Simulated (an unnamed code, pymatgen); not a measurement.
## Powder pattern of Tc3C

Space group Cmcm (no. 63), a = 2.7922 Å, b = 9.1605 Å, c = 7.5371 Å.

| site | atom | x | y | z |
| --- | --- | --- | --- | --- |
| 4c | Tc | 1/2 | 0.0891 | 1/4 |
| 8f | Tc | 1/2 | 0.3727 | 0.4224 |
| 4c | C | 0 | 0.2676 | 1/4 |

A made-up structure: cell and coordinates come from a PBE relaxation of a made-up starting structure.

Give the powder pattern for neutrons of λ = 2.41 Å, 2θ from 5° to 120° (the 25 strongest lines; isotropic B of 0.59 Å² (Tc) and 1.1 Å² (C)).

| 2θ (°) | d (Å) | I | hkl |
| --- | --- | --- | --- |
| 30.506 | 4.5803 | 5.9 | 020 |
| 37.296 | 3.7686 | 9.0 | 002 |
| 48.922 | 2.9101 | 3.4 | 022 |
| 53.636 | 2.6709 | 2.5 | 110 |
| 63.494 | 2.2901 | 15.3 | 040 |
| 66.329 | 2.2028 | 66.7 | 023 |
| 66.724 | 2.1912 | 14.3 | 041 |
| 67.143 | 2.1791 | 54.9 | 112 |
| 71.575 | 2.0606 | 9.3 | 130 |
| 74.637 | 1.9876 | 100.0 | 131 |
| 76.007 | 1.9571 | 14.0 | 042 |
| 79.509 | 1.8843 | 5.2 | 004 |
| 82.367 | 1.8300 | 46.5 | 113 |
| 83.594 | 1.8080 | 21.1 | 132 |
| 90.790 | 1.6925 | 7.2 | 043 |
| 98.281 | 1.5933 | 3.3 | 133 |
| 103.003 | 1.5397 | 24.7 | 114 |
| 103.748 | 1.5318 | 4.2 | 150 |
| 104.232 | 1.5268 | 6.7 | 060 |
| 106.785 | 1.5011 | 15.2 | 151 |
| 111.816 | 1.4551 | 5.1 | 044 |
| 114.609 | 1.4319 | 2.0 | 025 |
| 116.240 | 1.4191 | 16.0 | 152 |
| 116.765 | 1.4150 | 18.1 | 062 |
| 119.335 | 1.3961 | 43.3 | 200 |

The strongest lines are 131 at 74.64°, 023 at 66.33° and 112 at 67.14°. These are simulated lines (pymatgen; kinematic powder neutron diffraction, constant wavelength, bound coherent scattering lengths of natural elements, Lorentz factor 1/(sin² θ cos θ), nuclear scattering alone).

Intensity goes as |F|² × multiplicity × Lorentz factor, with F = Σ b exp(−B s²) × Σ exp 2πi(hx + ky + lz) over the elements, s = sin θ/λ (b in fm):

| hkl | s (Å⁻¹) | Tc: b·T × phase sum | C: b·T × phase sum | abs F | m | L | I |
| --- | --- | --- | --- | --- | --- | --- | --- |
| 131 | 0.252 | 6.55 × (6.51) | 6.20 × (3.78) | 66.1 | 8 | 3.4 | 100.0 |
| 041 | 0.228 | 6.59 × (-3.35) | 6.28 × (-1.72) | 32.9 | 4 | 4.0 | 14.3 |
| 022 | 0.172 | 6.68 × (-1.87) | 6.43 × (3.90) | 12.6 | 4 | 6.4 | 3.4 |

For 131, |F| is 64 % of what all atoms in phase would give; for 022 it is 12 %.

Run times and hardware (Tc3C), all on 4 threads of AMD EPYC 7R13 (Zen 3), shared host:

| program | run | level | atoms | k-mesh | cutoff | wall time |
| --- | --- | --- | --- | --- | --- | --- |
| pymatgen | neutron powder pattern | – | – | – | – | 1.6 s |
| unnamed code | cell relaxation | PBE | 8 | 9×9×4 | 500 eV | 54 s |

[A formula made up here can match a known compound.]
